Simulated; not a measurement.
**CaMg2SbAs (built on the sites of a database entry of CaMg2As2): phonon inputs changed**

Which inputs matter for the phonons of CaMg2SbAs (built on the sites of a database entry of CaMg2As2), and which break the run?

Program: an electronic-structure code. Level of theory: DFT PBEsol, scalar-relativistic, plane waves, PAW. Results are calculated unless marked as measured.

This is a report of a sequence of runs, with most program output left out.

The structure was built from a prototype and need not be the compound's stable phase.

In doubt: the program warns that the response may not be converged on this k-mesh (step 2), which bears on the force constants and all frequencies.

### 1. Starting point

It takes space group P3m1 (No. 156, trigonal). Conventional cell: a = 4.489 Å, b = 4.489 Å, c = 7.248 Å, α = 90.00°, β = 90.00°, γ = 120.00°. Nearest to Ca lie 3 As at 3.10 Å and 3 Sb at 3.17 Å. Mg has 3 As at 2.71 Å and 1 Sb at 2.93 Å nearest. Nearest to Mg lie 1 As at 2.70 Å and 3 Sb at 2.78 Å. Sb has 4 Mg at 2.78 to 2.93 Å and 3 Ca at 3.17 Å nearest. As has 4 Mg at 2.70 to 2.71 Å and 3 Ca at 3.10 Å nearest. Farther neighbours are not listed.

### 2. Linear response at the zone centre

The cell comes from relaxations at this level that are not shown. The zone centre comes first: it holds the modes that light can see, as far as symmetry allows. The response to a homogeneous field gives the Born charges and the dielectric tensor.

Input file input.yaml:

```yaml
crystal:
  lattice:
    - [4.4885820403, -2.9327e-06, 0.0]
    - [-2.2442884804, 3.8872275402, 0.0]
    - [0.0, 0.0, 7.2479555853]
  atoms:
    - { symbol: Ca, position: [0.0, 0.0, -0.0133352174] }
    - { symbol: Mg, position: [0.3333333333, 0.6666666667, 0.6431468176] }
    - { symbol: Mg, position: [0.6666666667, 0.3333333333, 0.3789511406] }
    - { symbol: Sb, position: [0.3333333333, 0.6666666667, 0.239260333] }
    - { symbol: As, position: [0.6666666667, 0.3333333333, 0.7519769262] }
kpoints:
  mp_grid: { grid: [6, 6, 4] }
hamiltonian:
  xc: pbesol
scf:
  occupations: { method: fixed }
output:
  eigenvalues: true
phonons:
  method: dfpt
  dielectric: true
  rigid_motions: translations
```

Command:

```console
$ dft run input.yaml --threads 8 --pin off --max-ram 14336MiB --backend cpu --events-out ev --progress --plain --runs-dir out
```

Wall time 55 s (8 threads of INTEL XEON PLATINUM 8581C at 2.30GHz (Emerald Rapids), shared host); peak memory 3.2 GiB.

This step gave:

- gap on the k-mesh: 0.9353 eV
- volume per atom: 25.29 Å³
- sum-rule residual before enforcement: 1.39e-4 eV/Å²
- miss of the charge sum rule: 0.001729 e
- estimated error of the dielectric tensor: 0.05296
- estimated error of the Born charges: 0.03513 e
- point group: 3m
- highest optical mode at the zone centre (no LO-TO term): 261.1 cm⁻¹
- lowest optical zone-centre mode: 93.17 cm⁻¹
- mean high-frequency dielectric constant: 10.13
- largest Born charge (third of the trace): -3.085 e
- mean static dielectric constant: 16.78
- top of the zone-centre spectrum with the field: 275.1 cm⁻¹

Without the LO-TO term. Patterns of degenerate modes are one choice out of their space. The modes at Γ (shares of kinetic energy by element, %):

```csv
mode,frequency (cm⁻¹),symmetry,Ca %,Mg %,Sb %,As %
1,0.0,acoustic,14,17,43,26
2,0.0,acoustic,14,17,43,26
3,0.0,acoustic,14,17,43,26
4,93.2,E,0,13,39,48
5,93.2,E,0,13,39,48
6,139.0,A1,1,2,48,49
7,147.0,E,86,3,5,6
8,147.0,E,86,3,5,6
9,166.2,A1,59,13,9,19
10,229.8,A1,8,91,0,1
11,231.7,E,0,78,4,18
12,231.7,E,0,78,4,18
13,257.6,E,0,88,10,1
14,257.6,E,0,88,10,1
15,261.1,A1,18,76,1,5
```

Displacements in mode 5 (93.2 cm⁻¹), the largest set to 1:
```
Ca1  0.10  0.03  0.00
Mg2  0.77  0.23  0.00
Mg3 -0.48 -0.14  0.00
Sb4 -0.70 -0.21  0.00
As5  1.00  0.29  0.00
```

Displacements in mode 15 (261.1 cm⁻¹), the largest set to 1:
```
Ca1  0.00  0.00 -0.42
Mg2  0.00  0.00  0.49
Mg3  0.00  0.00  1.00
Sb4  0.00  0.00 -0.06
As5  0.00  0.00 -0.17
```

Before it was imposed, the acoustic sum rule was missed by 1.4e-4 eV/Å² and the charge sum rule by 0.0017 e. Small misses are needed for a sound result but don't prove that mesh and cutoff are converged. The lowest optical mode is real, 93.2 cm⁻¹.

The log warns of the k mesh: “the force constants stand on the 6×6×4 k-mesh, whose period is 8.70 times the interband length at k = (0.0000, 0.0000, 0.0000), direct gap 1.034 eV, under 14: take them and everything formed from them as unconverged”.

### 3. Response at finite wavevector

Stability and thermal properties need the whole zone. Linear response on a 3×3×2 q mesh gives force constants as far as a supercell of that size would, and the tensors from the zone-centre run are typed in so that the long-range dipole term is interpolated apart.

input.yaml, the sections that differ from step 2:

```yaml
phonons:
  method: dfpt
  qmesh: [3, 3, 2]
  temperatures: { t_max: 1000, t_step: 50 }
  qpath:
    path:
      - [[0.0, 0.0, 0.0], [0.5, 0.0, 0.0], [0.33333333, 0.33333333, 0.0], [0.0, 0.0, 0.0], [0.0, 0.0, 0.5], [0.5, 0.0, 0.5], [0.33333333, 0.33333333, 0.5], [0.0, 0.0, 0.5]]
      - [[0.5, 0.0, 0.5], [0.5, 0.0, 0.0]]
      - [[0.33333333, 0.33333333, 0.5], [0.33333333, 0.33333333, 0.0]]
    npoints: 10
  non_analytic_term:
    high_frequency_dielectric_tensor: [[9.9082, 0.0, 0.0], [0.0, 9.9082, 0.0], [0.0, 0.0, 10.583]]
    born_effective_charges:
      - { species: Ca, tensor: [[2.3873, 0.0, 0.0], [0.0, 2.3873, 0.0], [0.0, 0.0, 2.519]] }
      - { species: Mg, tensor: [[1.8353, 0.0, 0.0], [0.0, 1.8353, 0.0], [0.0, 0.0, 1.9685]] }
      - { species: Mg, tensor: [[1.7314, 0.0, 0.0], [0.0, 1.7314, 0.0], [0.0, 0.0, 1.6251]] }
      - { species: Sb, tensor: [[-2.8603, 0.0, 0.0], [0.0, -2.8603, 0.0], [0.0, 0.0, -3.0455]] }
      - { species: As, tensor: [[-3.0937, 0.0, 0.0], [0.0, -3.0937, 0.0], [0.0, 0.0, -3.067]] }
    source: "zone-centre run at this cell"
# crystal, kpoints, hamiltonian, scf, output: as in step 2
```

Wall time 3.4 min (8 threads); peak memory 2 GiB; 25 min of CPU time.

Numbers from this step:

| Property | Result |
| --- | --- |
| sum-rule residual before enforcement | 5.71e-5 eV/Å² |
| lowest frequency on the path | 0 cm⁻¹ |
| highest frequency on the path or at a solved wavevector | 304.5 cm⁻¹ |
| mean frequency | 167 cm⁻¹ |
| Debye temperature (second moment) | 338 K |
| logarithmic mean frequency | 149.7 cm⁻¹ |
| lowest optical zone-centre mode | 93.18 cm⁻¹ |
| lowest mode on the q mesh (acoustic modes at Γ apart) | 54.51 cm⁻¹ |
| zero-point energy per atom | 31.06 meV |
| heat capacity at 300 K | 23.45 J/(mol atoms K) |
| vibrational entropy at 300 K | 33.97 J/(mol atoms K) |

Frequencies (cm⁻¹) solved at each irreducible wavevector; negative means imaginary. Frequencies by wavevector, by row:

```csv
q in reciprocal lattice units,star,mode 1,mode 2,mode 3,mode 4,mode 13,mode 14,mode 15
0 0 0,1,0,0,0,93.2,257.6,257.6,261.1
0 0 -0.5,1,57.7,57.7,70.3,70.3,257.1,257.1,273.7
0 0.3333 0,6,54.5,75.1,95.3,103.2,256.9,276.4,281.9
0 0.3333 -0.5,6,62.3,62.5,85.5,101.1,255.7,269.2,299.1
0.3333 0.3333 0,2,82.9,87.3,90.7,127.5,261.6,269.8,272.7
0.3333 0.3333 -0.5,2,74.1,82.9,92.5,114.7,260.6,281.2,285.4
```

Symmetry leaves 6 wavevectors to solve. The lowest mode among them, the acoustic zeros apart, lies at q = (0, 0.333, 0) and is real, 54.5 cm⁻¹.

### 4. Test: Fermi-Dirac smearing 1 eV

The change under test: Fermi-Dirac smearing 1 eV. Smearing changes how the states near the Fermi level or the gap screen a displacement. Against the base run the input also has a 2×2×2 q mesh, no typed dielectric and Born tensors and a cap on SCF iterations.

input.yaml, the sections that differ from step 3:

```yaml
scf:
  occupations: { method: fermi_dirac, width: 1.0 }
  max_iter: 70
phonons:
  method: dfpt
  qmesh: [2, 2, 2]
  temperatures: { t_max: 1000, t_step: 50 }
  qpath:
    path:
      - [[0.0, 0.0, 0.0], [0.5, 0.0, 0.0], [0.33333333, 0.33333333, 0.0], [0.0, 0.0, 0.0], [0.0, 0.0, 0.5], [0.5, 0.0, 0.5], [0.33333333, 0.33333333, 0.5], [0.0, 0.0, 0.5]]
      - [[0.5, 0.0, 0.5], [0.5, 0.0, 0.0]]
      - [[0.33333333, 0.33333333, 0.5], [0.33333333, 0.33333333, 0.0]]
    npoints: 10
# crystal, kpoints, hamiltonian, output: as in step 3
```

Run time: 3.3 min. Hardware: 8 threads; peak memory 3.3 GiB.

The run finished. A setting was moved off its sound value on purpose, so it serves as a test and not as the result.

The fault put into the input: a smearing of electronvolts.

### 5. Test: first element's mass doubled

The change under test: first element's mass doubled. Force constants stay, and frequencies scale with the masses. Against the base run the input also has a 2×2×2 q mesh and no typed dielectric and Born tensors.

input.yaml, as its differences from that of step 4:

```diff
@@ -16,4 +16,3 @@
 scf:
-  occupations: { method: fermi_dirac, width: 1.0 }
-  max_iter: 70
+  occupations: { method: fixed }
 output:
@@ -30 +29,2 @@
     npoints: 10
+  masses: [{ species: Ca, mass: 80.156 }]
```

It took 2.2 min on 8 threads; peak memory 3.3 GiB; 16 min of CPU time.

Numbers from this step:

```
miss of the charge sum rule                                : 0.001730 e
highest frequency on the path or at a solved wavevector    : 301 cm⁻¹
mean frequency                                             : 158.6 cm⁻¹
Debye temperature (second moment)                          : 326 K
logarithmic mean frequency                                 : 139.9 cm⁻¹
highest optical mode at the zone centre (no LO-TO term)    : 257.6 cm⁻¹
lowest optical zone-centre mode                            : 92.98 cm⁻¹
top of the zone-centre spectrum with the field             : 273.7 cm⁻¹
lowest mode on the q mesh (acoustic modes at Γ apart)      : 54.45 cm⁻¹
zero-point energy per atom                                 : 29.5 meV
heat capacity at 300 K                                     : 23.55 J/(mol atoms K)
vibrational entropy at 300 K                               : 35.61 J/(mol atoms K)
edges of the widest gap between branches, on path and mesh : 161.6, 192.4 cm⁻¹
```

Frequencies (cm⁻¹) solved at each irreducible wavevector; negative means imaginary. Frequencies by wavevector, by row:

```csv
q in reciprocal lattice units,star,mode 1,mode 2,mode 3,mode 4,mode 13,mode 14,mode 15
0 0 0,1,0,0,0,93,252.8,257.6,257.6
0 0 -0.5,1,54.5,54.5,66.5,66.5,257.1,257.1,273.5
0 -0.5 0,3,57.4,81.9,86.1,94.6,257,272.1,284.1
0 -0.5 -0.5,3,58.4,61.8,87.1,100.6,255.9,271.8,301
```

With first element's mass doubled the lowest optical mode at Γ goes from 93.2 to 93.0 cm⁻¹ and the highest from 261.1 to 257.6 cm⁻¹.

### 6. Results

| Property | Result |
| --- | --- |
| highest optical mode at the zone centre (no LO-TO term), base | 261 cm⁻¹ |
| lowest optical zone-centre mode, base | 93.2 cm⁻¹ |
| highest optical mode at the zone centre (no LO-TO term), first element's mass doubled | 258 cm⁻¹ |
| lowest optical zone-centre mode, first element's mass doubled | 93.0 cm⁻¹ |

With Fermi-Dirac smearing 1 eV the modes at Γ move by up to 33.5 cm⁻¹, and the result is not to be trusted. With first element's mass doubled the lowest optical mode at Γ goes from 93.2 to 93.0 cm⁻¹ and the highest from 261.1 to 257.6 cm⁻¹. With the field response the log warns that the k mesh is coarse for the force constants too, so the frequencies may not be converged. The program warns that the interpolation holds no quadrupole term, so branches close to Γ can be off in this crystal. Spin-orbit coupling is left out, which can matter for the heavy elements here. The starting cell was built on a prototype and not taken from a measurement, so the phase need not exist. These are harmonic frequencies at zero temperature: anharmonic shifts, linewidths and thermal expansion are left out.

[Logs are printed without paths, hosts, clocks, repeated set-up lines and the standing remarks that a program may print on its own settings, such as how far it seeks lower states.]

[Hosts, paths, dates, database ids (printed as entryN), source tags and the programs' standing remarks are cut or masked in the printed files.]
